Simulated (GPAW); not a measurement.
# Screening of a field by 2H-TiI2 monolayer

Wanted: the out-of-plane polarisability of 2H-TiI2 monolayer.

Program: GPAW 26.7.0. Level of theory: GPAW, PAW setups; layer in a repeated cell with vacuum, relaxation of atoms and in-plane cell, in the first sound run; inputs show where later runs differ. Results are calculated unless marked as measured.

**1. Set-up**

The cell holds 3 atoms: 2 I and 1 Ti. Its edges and angles: a = 3.865 Å, b = 3.865 Å, c = 17.798 Å, α = 90.0°, β = 90.0°, γ = 120.0°. Vacuum lies along c.

**2. Relaxing the atoms**

Forces are removed first; all later runs use this geometry.

The input, run.py:

```python
import json
import numpy as np
from ase import Atoms
from ase.filters import FrechetCellFilter
from ase.optimize import BFGS
from gpaw import GPAW, PW

slab = Atoms(
    ['I', 'Ti', 'I'],
    positions=[
        [-0.00000, 2.23144, 7.00000],
        [0.00000, 0.00000, 8.89884],
        [-0.00000, 2.23144, 10.79768]],
    cell=[[3.86496, 0.0, 0.0], [-1.93248, 3.34715, 0.0], [0.0, 0.0, 17.7977]],
    pbc=[True, True, True])

slab.calc = GPAW(mode=PW(600), xc='PBE', kpts={'size': (9, 9, 1), 'gamma': True},
                 occupations={'name': 'fermi-dirac', 'width': 0.05}, nbands='160%',
                 convergence={'density': 1e-05}, maxiter=200,
                 symmetry={'tolerance': 1e-3}, txt='slab.txt')
result = {}
# The in-plane cell is free; stress needs a cell that repeats along all three vectors
path = []
opt = BFGS(FrechetCellFilter(slab, mask=[1, 1, 0, 0, 0, 1]), maxstep=0.2)
opt.attach(lambda: path.append((slab.get_potential_energy(), slab.positions.tolist(), slab.get_forces().tolist())))
result['relaxed'] = bool(opt.run(fmax=0.02, steps=45))
result['path'] = path
result['cell'] = slab.cell.tolist()
print('in-plane lattice', slab.cell.cellpar().round(4)[[0, 1, 5]])
energy = slab.get_potential_energy()
fermi = slab.calc.get_fermi_level()
v = slab.calc.get_electrostatic_potential().mean((0, 1)) - fermi
n = slab.calc.get_pseudo_density().mean((0, 1))
L = slab.cell[2, 2]
z = np.arange(len(v)) * L / len(v)
low, high = slab.positions[:, 2].min(), slab.positions[:, 2].max()
below, above = np.interp([low - 4.8, high + 4.8], z, v)
slopes = [np.interp(x, z, np.gradient(v, z)) for x in (low - 4.8, high + 4.8)]
eps = np.array([[slab.calc.get_eigenvalues(k, s) for k in range(len(slab.calc.get_ibz_k_points()))]
                for s in range(slab.calc.get_number_of_spins())]) - fermi
top, bottom = eps[eps < 0].max(), eps[eps > 0].min()
dipole = slab.get_dipole_moment()[2]
print(f'energy {energy:.4f} eV, Fermi level {fermi:.4f} eV, dipole {dipole:.5f} e A')
print(f'potential 4.8 A off the faces, from the Fermi level: lower {below:.4f} eV, upper {above:.4f} eV')
print(f'slope of the potential there: lower {slopes[0]:.5f}, upper {slopes[1]:.5f} eV/A')
print(f'nearest levels on the mesh: {top:.4f} and {bottom:.4f} eV')
print('magnetic moment', round(slab.get_magnetic_moment(), 3))
result.update(energy=energy, fermi=fermi, dipole=dipole, below=below, above=above, slopes=slopes, edges=[top, bottom],
              z=z.tolist(), v=v.tolist(), n=n.tolist(), positions=slab.positions.tolist(),
              forces=slab.get_forces(apply_constraint=False).tolist(), moments=slab.get_magnetic_moments().tolist())
json.dump(result, open('result.json', 'w'))
```

Run with:

```sh
OMP_NUM_THREADS=1 OPENBLAS_NUM_THREADS=1 python run.py
```

Output:

```text
Step          Energy          fmax
BFGS:    0      -11.527383        0.715299
BFGS:    1      -11.552402        0.642318
BFGS:    2      -11.635535        0.163251
BFGS:    3      -11.640654        0.028133
BFGS:    4      -11.640615        0.007875
in-plane lattice [  3.7655   3.7655 120.    ]
energy -11.6405 eV, Fermi level 0.8350 eV, dipole -0.00010 e A
potential 4.8 A off the faces, from the Fermi level: lower 3.3837 eV, upper 3.3847 eV
slope of the potential there: lower -0.00051, upper 0.00008 eV/A
nearest levels on the mesh: -0.2893 and 0.3876 eV
magnetic moment 0.0
```

Elapsed: 1.8 min, on 1 thread of INTEL XEON PLATINUM 8581C at 2.30GHz (Emerald Rapids), shared host; peak memory 0.38 GiB.

Numbers from this step:

| Property | Result |
| --- | --- |
| dipole along the normal | -9.85e-5 e·Å |
| levels nearest the Fermi level on the mesh | -0.2893, 0.3876 eV from the Fermi level |

The electrostatic potential energy of an electron (without an applied field's), less the Fermi level, planar mean by z:

z (Å), electrostatic potential energy of an electron (without an applied field's), less the Fermi level, planar mean (eV) and a bar from the least value:
```
        0        3.4 ##############################
        1        3.4 ##############################
        2        3.4 ##############################
        3        3.4 ##############################
        4        3.4 ##############################
        5        3.2 ##############################
        6        0.8 ###########################
        7      -19.5 
        8       -4.0 ####################
        9      -11.6 ##########
       10       -5.7 ##################
       11      -15.2 ######
       12        1.9 ############################
       13        3.3 ##############################
       14        3.4 ##############################
       15        3.4 ##############################
       16        3.4 ##############################
       17        3.4 ##############################
```

The pseudo valence density, planar mean oscillates, so the rows of the table below give means over windows of 1.1 Å about each position, cut where the curve ends. Its maxima inside the range that stand out by 2 % of the span (Å: e/Å³): 6.6: 0.311, 7.6: 0.355, 8.8: 0.995, 10.2: 0.355, 11.2: 0.311. Its minima: 7.1: 0.156, 8.1: 0.279, 9.7: 0.279, 10.7: 0.156.

The pseudo valence density, planar mean by z; means over each step:

```tsv
z (Å)	pseudo valence density, planar mean (e/Å³)
2.75	1.6e-5
3.85	3.4e-4
4.95	0.00890
6.05	0.150
7.15	0.256
8.25	0.459
9.35	0.577
10.45	0.263
11.55	0.194
12.65	0.0158
13.75	6.1e-4
14.85	2.7e-5
```

The relaxation lowered the energy of the cell by 0.113 eV (energies extrapolated to zero smearing; the optimiser's log prints free energies). The largest force left on a free atom is 0.0061 eV/Å.

**3. Plane waves, PBE**

With the geometry fixed, the planar mean of the potential gives the vacuum level on each side.

This step: GPAW, PAW setups; slab in vacuum (GPAW 26.7.0).

The cell differs from the one that the last finished run ended in (c 17.798 → 17.629 Å).

run.py: that of step 2 with these lines changed.

```diff
@@ -3,4 +3,2 @@
 from ase import Atoms
-from ase.filters import FrechetCellFilter
-from ase.optimize import BFGS
 from gpaw import GPAW, PW
@@ -10,21 +8,14 @@
     positions=[
-        [-0.00000, 2.23144, 7.00000],
-        [0.00000, 0.00000, 8.89884],
-        [-0.00000, 2.23144, 10.79768]],
-    cell=[[3.86496, 0.0, 0.0], [-1.93248, 3.34715, 0.0], [0.0, 0.0, 17.7977]],
-    pbc=[True, True, True])
+        [0.00000, 2.17401, 7.00000],
+        [0.00000, -0.00000, 8.81434],
+        [0.00000, 2.17401, 10.62868]],
+    cell=[[3.76548, 0.0, 0.0], [-1.88274, 3.261, 0.0], [0.0, 0.0, 17.6287]],
+    pbc=[True, True, False])
 
-slab.calc = GPAW(mode=PW(600), xc='PBE', kpts={'size': (9, 9, 1), 'gamma': True},
+slab.calc = GPAW(mode=PW(400), xc='PBE', kpts={'size': (9, 9, 1), 'gamma': True},
                  occupations={'name': 'fermi-dirac', 'width': 0.05}, nbands='160%',
                  convergence={'density': 1e-05}, maxiter=200,
+                 poissonsolver={'dipolelayer': 'xy'},
                  symmetry={'tolerance': 1e-3}, txt='slab.txt')
 result = {}
-# The in-plane cell is free; stress needs a cell that repeats along all three vectors
-path = []
-opt = BFGS(FrechetCellFilter(slab, mask=[1, 1, 0, 0, 0, 1]), maxstep=0.2)
-opt.attach(lambda: path.append((slab.get_potential_energy(), slab.positions.tolist(), slab.get_forces().tolist())))
-result['relaxed'] = bool(opt.run(fmax=0.02, steps=45))
-result['path'] = path
-result['cell'] = slab.cell.tolist()
-print('in-plane lattice', slab.cell.cellpar().round(4)[[0, 1, 5]])
 energy = slab.get_potential_energy()
```

Output:

```text
energy -11.5800 eV, Fermi level 0.8773 eV, dipole -0.00010 e A
potential 4.8 A off the faces, from the Fermi level: lower 3.3811 eV, upper 3.3849 eV
slope of the potential there: lower -0.00031, upper 0.00031 eV/A
nearest levels on the mesh: -0.2902 and 0.3874 eV
magnetic moment 0.0
```

It took 13 s on 1 thread; peak memory 0.19 GiB.

This step gave:

```
dipole along the normal                    : -1.03e-4 e·Å
levels nearest the Fermi level on the mesh : -0.2902, 0.3874 eV from the Fermi level
upper work function                        : 3.385 eV
lower work function                        : 3.381 eV
upper ionisation energy                    : 3.675 eV
```

The electrostatic potential energy of an electron (without an applied field's), less the Fermi level, planar mean by z:

z (Å), electrostatic potential energy of an electron (without an applied field's), less the Fermi level, planar mean (eV) and a bar from the least value:
```
        0        3.4 ##############################
        1        3.4 ##############################
        2        3.4 ##############################
        3        3.4 ##############################
        4        3.4 ##############################
        5        3.2 ##############################
        6        0.1 ##########################
        7      -19.9 
        8       -3.9 #####################
        9      -10.7 ############
       10       -7.2 ################
       11      -12.8 #########
       12        2.3 #############################
       13        3.3 ##############################
       14        3.4 ##############################
       15        3.4 ##############################
       16        3.4 ##############################
       17        3.4 ##############################
```

Pseudo valence density, planar mean against z:

```tsv
z (Å)	pseudo valence density, planar mean (e/Å³)
0.00	0
0.63	0
1.26	0
1.89	2.1e-6
2.31	4.9e-6
2.94	2.2e-5
3.57	1.3e-4
4.20	7.8e-4
4.83	0.00499
5.46	0.0323
6.09	0.174
6.51	0.311
7.14	0.194
7.77	0.311
8.39	0.520
9.02	0.845
9.65	0.275
10.28	0.315
10.91	0.256
11.33	0.260
11.96	0.0588
12.59	0.00930
13.22	0.00145
13.85	2.3e-4
14.48	4.0e-5
15.11	6.6e-6
15.53	1.9e-6
16.16	1.2e-6
16.79	0
17.42	0
```

The layer is gapped, so the Fermi level lies somewhere inside the gap, set by smearing and numerics, and these work functions are no property of the material; the band edges below the vacuum level are. The potential is flat to 3.1e-4 eV/Å where it is read, so the vacuum is wide enough.

**4. In a field**

A uniform field along the normal polarises the slab; the atoms stay fixed, so this is the electronic response alone.

run.py: that of step 3 with these lines changed.

```diff
@@ -4,2 +4,3 @@
 from gpaw import GPAW, PW
+from gpaw.external import ConstantElectricField
 
@@ -18,2 +19,3 @@
                  poissonsolver={'dipolelayer': 'xy'},
+                 external=ConstantElectricField(-0.2, [0, 0, 1]),
                  symmetry={'tolerance': 1e-3}, txt='slab.txt')
```

Output:

```text
energy -11.5880 eV, Fermi level 0.8746 eV, dipole -0.08013 e A
potential 4.8 A off the faces, from the Fermi level: lower 2.7966 eV, upper 3.9777 eV
slope of the potential there: lower -0.00021, upper 0.00049 eV/A
nearest levels on the mesh: -0.2897 and 0.3879 eV
magnetic moment 0.0
```

Elapsed: 40 s, on 1 thread; peak memory 0.27 GiB.

This step gave:

```
dipole along the normal                                         : -0.08013 e·Å
levels nearest the Fermi level on the mesh                      : -0.2897, 0.3879 eV from the Fermi level
potential below the slab, the applied field's own ramp left out : 2.797 eV from the Fermi level
potential above the slab, the applied field's own ramp left out : 3.978 eV from the Fermi level
```

Table of electrostatic potential energy of an electron (without an applied field's), less the Fermi level, planar mean by z:

z (Å), electrostatic potential energy of an electron (without an applied field's), less the Fermi level, planar mean (eV) and a bar from the least value:
```
      0.0        3.4 #############################
      0.5        2.8 #############################
      1.0        2.8 #############################
      1.5        2.8 #############################
      2.0        2.8 #############################
      2.5        2.8 #############################
      3.0        2.8 #############################
      3.5        2.8 #############################
      4.0        2.8 #############################
      4.5        2.8 ############################
      5.0        2.6 ############################
      5.5        2.1 ############################
      6.0       -0.4 #########################
      6.5       -9.4 #############
      7.0      -20.3 
      7.5      -10.2 ############
      8.0       -4.0 ####################
      8.5       -9.0 ##############
      9.0      -10.7 ############
      9.5       -4.3 ####################
     10.0       -6.9 ################
     10.5      -18.7 ##
     11.0      -12.4 ##########
     11.5       -0.9 ########################
     12.0        2.8 #############################
     12.5        3.7 ##############################
     13.0        3.9 ##############################
     13.5        4.0 ##############################
     14.0        4.0 ##############################
     14.5        4.0 ##############################
     15.0        4.0 ##############################
     15.5        4.0 ##############################
     16.0        4.0 ##############################
     16.5        4.0 ##############################
     17.0        4.0 ##############################
     17.5        3.6 ##############################
```

The dipole is now -0.0801 e Å, against -1.0e-4 in the run without a field.

**5. Field on**

run.py: that of step 4 with these lines changed.

```diff
@@ -19,3 +19,3 @@
                  poissonsolver={'dipolelayer': 'xy'},
-                 external=ConstantElectricField(-0.2, [0, 0, 1]),
+                 external=ConstantElectricField(-0.1, [0, 0, 1]),
                  symmetry={'tolerance': 1e-3}, txt='slab.txt')
```

Output:

```text
energy -11.5820 eV, Fermi level 0.8766 eV, dipole -0.04005 e A
potential 4.8 A off the faces, from the Fermi level: lower 3.0888 eV, upper 3.6792 eV
slope of the potential there: lower -0.00025, upper 0.00039 eV/A
nearest levels on the mesh: -0.2901 and 0.3875 eV
magnetic moment 0.0
```

It took 39 s on 1 thread; peak memory 0.27 GiB.

Numbers from this step:

```
dipole along the normal                                         : -0.04005 e·Å
levels nearest the Fermi level on the mesh                      : -0.2901, 0.3875 eV from the Fermi level
potential below the slab, the applied field's own ramp left out : 3.089 eV from the Fermi level
potential above the slab, the applied field's own ramp left out : 3.679 eV from the Fermi level
```

Electrostatic potential energy of an electron (without an applied field's), less the Fermi level, planar mean against z:

z (Å), electrostatic potential energy of an electron (without an applied field's), less the Fermi level, planar mean (eV) and a bar from the least value:
```
      0.0        3.4 ##############################
      0.5        3.1 #############################
      1.0        3.1 #############################
      1.5        3.1 #############################
      2.0        3.1 #############################
      2.5        3.1 #############################
      3.0        3.1 #############################
      3.5        3.1 #############################
      4.0        3.1 #############################
      4.5        3.0 #############################
      5.0        2.9 #############################
      5.5        2.3 ############################
      6.0       -0.2 #########################
      6.5       -9.2 ##############
      7.0      -20.1 
      7.5      -10.1 #############
      8.0       -4.0 ####################
      8.5       -9.0 ##############
      9.0      -10.7 ############
      9.5       -4.3 ####################
     10.0       -7.1 ################
     10.5      -18.9 #
     11.0      -12.6 #########
     11.5       -1.2 ########################
     12.0        2.5 #############################
     12.5        3.4 ##############################
     13.0        3.6 ##############################
     13.5        3.7 ##############################
     14.0        3.7 ##############################
     14.5        3.7 ##############################
     15.0        3.7 ##############################
     15.5        3.7 ##############################
     16.0        3.7 ##############################
     16.5        3.7 ##############################
     17.0        3.7 ##############################
     17.5        3.5 ##############################
```

The dipole is now -0.0401 e Å, against -1.0e-4 in the run without a field.

**6. Field on**

run.py: that of step 5 with these lines changed.

```diff
@@ -19,3 +19,3 @@
                  poissonsolver={'dipolelayer': 'xy'},
-                 external=ConstantElectricField(-0.1, [0, 0, 1]),
+                 external=ConstantElectricField(-0.05, [0, 0, 1]),
                  symmetry={'tolerance': 1e-3}, txt='slab.txt')
```

Output:

```text
energy -11.5805 eV, Fermi level 0.8771 eV, dipole -0.02003 e A
potential 4.8 A off the faces, from the Fermi level: lower 3.2356 eV, upper 3.5308 eV
slope of the potential there: lower -0.00028, upper 0.00035 eV/A
nearest levels on the mesh: -0.2901 and 0.3874 eV
magnetic moment 0.0
```

It took 39 s on 1 thread; peak memory 0.27 GiB.

Electrostatic potential energy of an electron (without an applied field's), less the Fermi level, planar mean against z:

z (Å), electrostatic potential energy of an electron (without an applied field's), less the Fermi level, planar mean (eV) and a bar from the least value:
```
        0        3.4 ##############################
        1        3.2 ##############################
        2        3.2 ##############################
        3        3.2 ##############################
        4        3.2 ##############################
        5        3.1 #############################
        6       -0.1 #########################
        7      -20.0 
        8       -3.9 ####################
        9      -10.7 ############
       10       -7.1 ################
       11      -12.7 #########
       12        2.4 #############################
       13        3.5 ##############################
       14        3.5 ##############################
       15        3.5 ##############################
       16        3.5 ##############################
       17        3.5 ##############################
```

[end of part 1 of 2]

[Logs are printed without paths, hosts, clocks, repeated set-up lines and the standing remarks that a program may print on its own settings, such as how far it seeks lower states.]

[Hosts, paths, dates, database ids (printed as entryN), source tags and the programs' standing remarks are cut or masked in the printed files.]
